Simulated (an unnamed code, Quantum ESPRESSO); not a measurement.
# Complex bands of LiF, rock salt type, lattice constant set to 4.148 Å, part 2 of 4

How good a tunnel barrier is LiF, rock salt type, lattice constant set to 4.148 Å?

Quantum ESPRESSO 7.5; plane-wave DFT, LDA, GBRV ultrasoft pseudopotentials; cross-check by the unnamed code with PAW datasets.

So far. Step 2 (Ground state): The run needed 8 iterations to bring the estimated error under 1e-09 Ry.

The structure was built from a prototype and need not be the compound's stable phase.

## 3. Complex bands with pwcond.x

Level of this step: complex band structure by pwcond; plane-wave DFT, LDA, GBRV ultrasoft pseudopotentials (Quantum ESPRESSO).

ikind = 0 solves one period of the crystal for all kz, real and complex, at each energy and k across. ewind and epsproj trim the two-dimensional plane-wave basis; nz1 sets the subslabs.

The input, cbs.in:

```
&inputcond
  outdir = './out'
  prefixl = 'scf'
  band_file = 'cbs'
  ikind = 0
  ewind = 4.0
  epsproj = 1e-05
  nz1 = 7
  energy0 = 8.96
  denergy = -0.28
/
4
  0.00000000 0.00000000 1.00000000
  0.50000000 0.00000000 1.00000000
  0.50000000 0.50000000 1.00000000
  0.25000000 0.00000000 1.00000000
40
```

Command:

```
$ OMP_NUM_THREADS=1 mpirun -n 2 pwcond.x -in cbs.in > cbs.out
```

What it wrote:

```text
[banner, memory and clock lines left out]
Program PWCOND v.7.5 starts

          URL

     ./out/scf.save/

     IMPORTANT: XC functional enforced from input :
     Exchange-correlation= PZ
                           (   1   1   0   0   0   0   0)
     Any further DFT definition will be discarded
     Please, verify this is what you really want

     Reading collected, re-writing distributed wavefunctions

===== INPUT FILE containing the left lead =====

     GEOMETRY:

     lattice parameter (alat)  =       5.5427  a.u.
     the volume                =     240.8146 (a.u.)^3
     the cross section         =      30.7217 (a.u.)^2
     l of the unit cell        =       1.4142 (alat)
     number of atoms/cell      =            4
     number of atomic types    =            2

     crystal axes: (cart. coord. in units of alat)
               a(1) = (  1.0000  0.0000  0.0000 )
               a(2) = (  0.0000  1.0000  0.0000 )
               a(3) = (  0.0000  0.0000  1.4142 )

   Cartesian axes

     site n.     atom                  positions (alat units)
          1        Li     tau(  1)=(  0.0000  0.0000  1.4142  )
          2        F      tau(  2)=(  0.5000  0.5000  1.4142  )
          3        Li     tau(  3)=(  0.5000  0.5000  0.7071  )
          4        F      tau(  4)=(  0.0000  0.0000  0.7071  )

     nr1s                      =           24
     nr2s                      =           24
     nr3s                      =           32
     nr1sx                     =           24
     nr2sx                     =           24
     nr3sx                     =           32
     nr1                       =           25
     nr2                       =           25
     nr3                       =           36
     nr1x                      =           25
     nr2x                      =           25
     nr3x                      =           36

 _______________________________
  Radii of nonlocal spheres:

     type       ibeta     ang. mom.          radius (alat units)
       Li         1         0                    0.3638
       Li         2         0                    0.3638
       Li         3         0                    0.3638
       Li         4         1                    0.3638
       Li         5         1                    0.3638
       F          1         0                    0.2547
       F          2         0                    0.2547
       F          3         1                    0.2547
       F          4         1                    0.2547
----- General information -----

----- Complex band structure calculation -----

     nrx                       =           24
     nry                       =           24
     nz1                       =            7

     energy0               =         9.0E+00
     denergy               =        -2.8E-01
     nenergy               =         40
     ecut2d                =         4.0E+01
     ewind                 =         4.0E+00
     epsproj               =         1.0E-05

     number of k_|| points=    4
                       cryst. coord.
        k(    1) = (   0.0000000   0.0000000), wk =   0.2500000
        k(    2) = (   0.5000000   0.0000000), wk =   0.2500000
        k(    3) = (   0.5000000   0.5000000), wk =   0.2500000
        k(    4) = (   0.2500000   0.0000000), wk =   0.2500000
----- Information about left lead -----

     nocros                   =           17
     noins                    =           17
     norb                     =           51
     norbf                    =           51
     nrz                      =           32

      iorb      type   ibeta   ang. mom.   m       position (alat)
        1        1       1        0        1   taunew(   1)=(  0.0000  0.0000  0.0000)
        2        1       2        0        1   taunew(   2)=(  0.0000  0.0000  0.0000)
        3        1       3        0        1   taunew(   3)=(  0.0000  0.0000  0.0000)
        4        1       4        1        1   taunew(   4)=(  0.0000  0.0000  0.0000)
        5        1       4        1        2   taunew(   5)=(  0.0000  0.0000  0.0000)
        6        1       4        1        3   taunew(   6)=(  0.0000  0.0000  0.0000)
        7        1       5        1        1   taunew(   7)=(  0.0000  0.0000  0.0000)
        8        1       5        1        2   taunew(   8)=(  0.0000  0.0000  0.0000)
        9        1       5        1        3   taunew(   9)=(  0.0000  0.0000  0.0000)
       10        2       1        0        1   taunew(  10)=(  0.5000  0.5000  0.0000)
       11        2       2        0        1   taunew(  11)=(  0.5000  0.5000  0.0000)
       12        2       3        1        1   taunew(  12)=(  0.5000  0.5000  0.0000)
       13        2       3        1        2   taunew(  13)=(  0.5000  0.5000  0.0000)
       14        2       3        1        3   taunew(  14)=(  0.5000  0.5000  0.0000)
       15        2       4        1        1   taunew(  15)=(  0.5000  0.5000  0.0000)
       16        2       4        1        2   taunew(  16)=(  0.5000  0.5000  0.0000)
       17        2       4        1        3   taunew(  17)=(  0.5000  0.5000  0.0000)
       18        1       1        0        1   taunew(  18)=(  0.5000  0.5000  0.7071)
       19        1       2        0        1   taunew(  19)=(  0.5000  0.5000  0.7071)
       20        1       3        0        1   taunew(  20)=(  0.5000  0.5000  0.7071)
       21        1       4        1        1   taunew(  21)=(  0.5000  0.5000  0.7071)
       22        1       4        1        2   taunew(  22)=(  0.5000  0.5000  0.7071)
       23        1       4        1        3   taunew(  23)=(  0.5000  0.5000  0.7071)
       24        1       5        1        1   taunew(  24)=(  0.5000  0.5000  0.7071)
       25        1       5        1        2   taunew(  25)=(  0.5000  0.5000  0.7071)
       26        1       5        1        3   taunew(  26)=(  0.5000  0.5000  0.7071)
       27        2       1        0        1   taunew(  27)=(  0.0000  0.0000  0.7071)
       28        2       2        0        1   taunew(  28)=(  0.0000  0.0000  0.7071)
       29        2       3        1        1   taunew(  29)=(  0.0000  0.0000  0.7071)
       30        2       3        1        2   taunew(  30)=(  0.0000  0.0000  0.7071)
       31        2       3        1        3   taunew(  31)=(  0.0000  0.0000  0.7071)
       32        2       4        1        1   taunew(  32)=(  0.0000  0.0000  0.7071)
       33        2       4        1        2   taunew(  33)=(  0.0000  0.0000  0.7071)
       34        2       4        1        3   taunew(  34)=(  0.0000  0.0000  0.7071)
       35        1       1        0        1   taunew(  35)=(  0.0000  0.0000  1.4142)
       36        1       2        0        1   taunew(  36)=(  0.0000  0.0000  1.4142)
       37        1       3        0        1   taunew(  37)=(  0.0000  0.0000  1.4142)
       38        1       4        1        1   taunew(  38)=(  0.0000  0.0000  1.4142)
       39        1       4        1        2   taunew(  39)=(  0.0000  0.0000  1.4142)
       40        1       4        1        3   taunew(  40)=(  0.0000  0.0000  1.4142)
       41        1       5        1        1   taunew(  41)=(  0.0000  0.0000  1.4142)
       42        1       5        1        2   taunew(  42)=(  0.0000  0.0000  1.4142)
       43        1       5        1        3   taunew(  43)=(  0.0000  0.0000  1.4142)
       44        2       1        0        1   taunew(  44)=(  0.5000  0.5000  1.4142)
       45        2       2        0        1   taunew(  45)=(  0.5000  0.5000  1.4142)
       46        2       3        1        1   taunew(  46)=(  0.5000  0.5000  1.4142)
       47        2       3        1        2   taunew(  47)=(  0.5000  0.5000  1.4142)
       48        2       3        1        3   taunew(  48)=(  0.5000  0.5000  1.4142)
       49        2       4        1        1   taunew(  49)=(  0.5000  0.5000  1.4142)
       50        2       4        1        2   taunew(  50)=(  0.5000  0.5000  1.4142)
       51        2       4        1        3   taunew(  51)=(  0.5000  0.5000  1.4142)
    k slab    z(k)  z(k+1)     crossing(iorb=1,norb)
    1   0.0000 0.0442 0.0442   111111111111111110000000000000000000000000000000000
    2   0.0442 0.0884 0.0442   111111111111111110000000000000000000000000000000000
    3   0.0884 0.1326 0.0442   111111111111111110000000000000000000000000000000000
    4   0.1326 0.1768 0.0442   111111111111111110000000000000000000000000000000000
    5   0.1768 0.2210 0.0442   111111111111111110000000000000000000000000000000000
    6   0.2210 0.2652 0.0442   111111111111111110000000000000000000000000000000000
    7   0.2652 0.3094 0.0442   111111111000000000000000000000000000000000000000000
    8   0.3094 0.3536 0.0442   111111111000000001111111110000000000000000000000000
    9   0.3536 0.3977 0.0442   111111111000000001111111110000000000000000000000000
   10   0.3977 0.4419 0.0442   000000000000000001111111110000000000000000000000000
   11   0.4419 0.4861 0.0442   000000000000000001111111111111111100000000000000000
   12   0.4861 0.5303 0.0442   000000000000000001111111111111111100000000000000000
   13   0.5303 0.5745 0.0442   000000000000000001111111111111111100000000000000000
   14   0.5745 0.6187 0.0442   000000000000000001111111111111111100000000000000000
   15   0.6187 0.6629 0.0442   000000000000000001111111111111111100000000000000000
   16   0.6629 0.7071 0.0442   000000000000000001111111111111111100000000000000000
   17   0.7071 0.7513 0.0442   000000000000000001111111111111111100000000000000000
   18   0.7513 0.7955 0.0442   000000000000000001111111111111111100000000000000000
   19   0.7955 0.8397 0.0442   000000000000000001111111111111111100000000000000000
   20   0.8397 0.8839 0.0442   000000000000000001111111111111111100000000000000000
   21   0.8839 0.9281 0.0442   000000000000000001111111111111111100000000000000000
   22   0.9281 0.9723 0.0442   000000000000000001111111111111111100000000000000000
   23   0.9723 1.0165 0.0442   000000000000000001111111110000000000000000000000000
   24   1.0165 1.0607 0.0442   000000000000000001111111110000000011111111100000000
   25   1.0607 1.1049 0.0442   000000000000000001111111110000000011111111100000000
   26   1.1049 1.1490 0.0442   000000000000000000000000000000000011111111100000000
   27   1.1490 1.1932 0.0442   000000000000000000000000000000000011111111111111111
   28   1.1932 1.2374 0.0442   000000000000000000000000000000000011111111111111111
   29   1.2374 1.2816 0.0442   000000000000000000000000000000000011111111111111111
   30   1.2816 1.3258 0.0442   000000000000000000000000000000000011111111111111111
   31   1.3258 1.3700 0.0442   000000000000000000000000000000000011111111111111111
   32   1.3700 1.4142 0.0442   000000000000000000000000000000000011111111111111111
 ngper, shell number =           97          16
 ngper, n2d =           97          52
---  E-Ef =    8.9600000  k =    0.0000000   0.0000000
---  ie =          1  ik =          1
 Nchannels of the left tip =            1
 Right moving states:
   k1(2pi/a)   k2(2pi/a)   E-Ef (eV)
   0.3007201  -0.0000000   8.9600000
 Left moving states:
   k1(2pi/a)   k2(2pi/a)   E-Ef (eV)
  -0.3007202  -0.0000000   8.9600000

---  E-Ef =    8.6800000  k =    0.0000000   0.0000000
---  ie =          2  ik =          1
 Nchannels of the left tip =            1
 Right moving states:
   k1(2pi/a)   k2(2pi/a)   E-Ef (eV)
   0.2469910  -0.0000000   8.6800000
 Left moving states:
   k1(2pi/a)   k2(2pi/a)   E-Ef (eV)
  -0.2469911  -0.0000000   8.6800000
[... further energies and points left out ...]
---  E-Ef =   -1.6800000  k =    0.2500000   0.0000000
---  ie =         39  ik =          4
 Nchannels of the left tip =            1
 Right moving states:
   k1(2pi/a)   k2(2pi/a)   E-Ef (eV)
  -0.4303260   0.0000000  -1.6800000
 Left moving states:
   k1(2pi/a)   k2(2pi/a)   E-Ef (eV)
   0.4303260   0.0000000  -1.6800000

---  E-Ef =   -1.9600000  k =    0.2500000   0.0000000
---  ie =         40  ik =          4
 Nchannels of the left tip =            1
 Right moving states:
   k1(2pi/a)   k2(2pi/a)   E-Ef (eV)
   0.4186866  -0.0000000  -1.9600000
 Left moving states:
   k1(2pi/a)   k2(2pi/a)   E-Ef (eV)
  -0.4186866  -0.0000000  -1.9600000

Note: The following floating-point exceptions are signalling: IEEE_UNDERFLOW_FLAG
Note: The following floating-point exceptions are signalling: IEEE_UNDERFLOW_FLAG
```

Read from the output:

* peak of the smallest κ at the zone centre: 0.819 Å⁻¹
* energy of the peak at the zone centre: 3.36 eV

K across = (0, 0) in the cell's reciprocal vectors; values within 0.0025 1/Å of each other count once, columns are sorted by size at each energy, a dash where no further value was kept. Im kz of the slowest decaying states against energy, zero at the highest filled level of the SCF mesh:

```
energy (eV)  decay 1 (Å⁻¹)  decay 2 (Å⁻¹)  decay 3 (Å⁻¹)
      -1.96          0.933           1.47           2.04
      -1.68          0.822           1.46           2.01
      -1.40          0.677           1.46           1.98
      -1.12          0.462           1.45           1.95
      -0.84           1.44           1.92           2.08
      -0.56           1.44           1.88           2.07
      -0.28           1.43           1.84           2.05
       0.00           0.03           1.43           1.80
       0.28          0.311          0.503           1.44
       0.56          0.434          0.682           1.45
       1.12          0.593          0.903           1.54
       1.40          0.651          0.982           1.52
       1.68          0.699           1.05           1.50
       1.96          0.738           1.11           1.48
       2.24          0.769           1.17           1.47
       2.52          0.792           1.22           1.45
       2.80          0.808           1.26           1.44
       3.08          0.816           1.31           1.43
       3.36          0.819           1.36           1.42
       3.64          0.816           1.41           1.78
       3.92          0.808           1.40           1.47
       4.20          0.796           1.39           1.56
       4.48           0.78           1.39           1.61
       4.76          0.761           1.38           1.61
       5.04          0.738           1.37           1.61
       5.32          0.712           1.37           1.61
       5.60          0.682           1.36           1.60
       5.88          0.649           1.35           1.60
       6.44          0.571           1.34           1.56
       6.72          0.524           1.33           1.53
       7.00          0.471           1.32           1.51
       7.28          0.408           1.32           1.49
       7.56          0.331           1.31           1.46
       7.84          0.224           1.30           1.44
       8.12           1.29           1.41           1.53
       8.40           1.28           1.38           1.52
       8.68           1.27           1.36           1.51
       8.96           1.26           1.33           1.50
```

K across = (0, 0) in the cell's reciprocal vectors. Table of Re kz of states that move upwards by energy, zero at the highest filled level of the SCF mesh:

```
energy (eV)  channel 1 (Å⁻¹)  channel 2 (Å⁻¹)  channel 3 (Å⁻¹)
      -1.96            0.530                -                -
      -1.40            0.732                -                -
      -0.84           -0.579            0.267            0.267
      -0.28           -0.560           -0.560           -0.322
       0.00          -0.0111                -                -
       0.56                -                -                -
       1.12                -                -                -
       1.68                -                -                -
       2.24                -                -                -
       2.80                -                -                -
       3.36                -                -                -
       3.64                -                -                -
       4.20                -                -                -
       4.76                -                -                -
       5.32                -                -                -
       5.88                -                -                -
       6.44                -                -                -
       7.00                -                -                -
       7.28                -                -                -
       7.84                -                -                -
       8.40            0.273                -                -
       8.96            0.456                -                -
```

K across = (1/2, 0) in the cell's reciprocal vectors; values within 0.0025 1/Å of each other count once, columns are sorted by size at each energy, a dash where no further value was kept. The Im kz of the slowest decaying states by energy, zero at the highest filled level of the SCF mesh:

```
energy (eV)  decay 1 (Å⁻¹)  decay 2 (Å⁻¹)  decay 3 (Å⁻¹)
      -1.96           1.53           1.56           2.91
      -1.68          0.069          0.072           1.51
      -1.12           1.36           1.54           2.87
      -0.84           1.26           1.54           2.86
      -0.56           1.10           1.54           2.84
       0.00          0.241          0.955              -
       0.28          0.359           1.14           1.53
       0.56          0.435           1.24           1.53
       1.12          0.535           1.34           1.52
       1.40          0.571           1.37           1.51
       1.68            0.6           1.40           1.51
       2.24          0.644           1.43           1.49
       2.52           0.66           1.44           1.49
       2.80          0.673           1.45           1.48
       3.36          0.692           1.46           1.46
       3.64          0.698           1.45           1.46
       4.20          0.705           1.43           1.46
       4.48          0.706           1.42           1.46
       4.76          0.705           1.41           1.46
       5.32          0.697           1.39           1.45
       5.60          0.691           1.38           1.44
       5.88          0.683           1.37           1.44
       6.44          0.662           1.35           1.42
       6.72          0.648           1.33           1.41
       7.00          0.632           1.32           1.41
       7.56          0.593           1.30           1.39
       7.84          0.569           1.29           1.38
       8.12          0.541           1.27           1.37
       8.68          0.471           1.25           1.34
       8.96          0.426           1.24           1.33
```

K across = (1/2, 1/2) in the cell's reciprocal vectors; values within 0.0025 1/Å of each other count once, columns are sorted by size at each energy, a dash where no further value was kept. The Im kz of the slowest decaying states by energy, zero at the highest filled level of the SCF mesh:

```
energy (eV)  decay 1 (Å⁻¹)  decay 2 (Å⁻¹)  decay 3 (Å⁻¹)
      -1.96          0.811           2.56           2.84
      -1.68          0.737           2.54           2.82
      -1.12          0.468           2.50           2.79
      -0.84          0.168           2.48           2.78
      -0.56          0.374          0.412           2.46
       0.00          0.573          0.685           2.42
       0.28           0.64           0.75           2.40
       0.56          0.695          0.798           2.38
       1.12          0.782          0.866           2.34
       1.40          0.818          0.891           2.32
       1.68          0.849          0.912           2.29
       2.24          0.903          0.945           2.25
       2.52          0.927          0.958           2.23
       2.80          0.948          0.969           2.20
       3.36          0.987           2.15           2.53
       3.64          0.994           1.00           2.12
       4.20           1.00           1.04           2.07
       4.48           1.01           1.05           2.04
       4.76           1.01           1.07           2.01
       5.32           1.01           1.09           1.95
       5.60           1.02           1.11           1.91
       5.88           1.02           1.12           1.88
       6.44           1.01           1.16           1.79
       6.72           1.01           1.18           1.75
       7.00           1.01           1.20            1.7
       7.56           1.00           1.27           1.57
       7.84           1.00           1.37           1.45
       8.12          0.998           1.39           2.20
       8.68          0.988           1.36           2.16
       8.96          0.982           1.34           2.13
```

(Part 2 of 4 ends here.)

[Logs are printed without paths, hosts, clocks, repeated set-up lines and the standing remarks that a program may print on its own settings, such as how far it seeks lower states.]

[Hosts, paths, dates, database ids (printed as entryN), source tags and the programs' standing remarks are cut or masked in the printed files.]

[Maps of the electrostatic potential energy from the unnamed code leave out the sawtooth potential of an applied field or a dipole correction, so their vacuum need not be flat; planar profiles and work functions include it.]
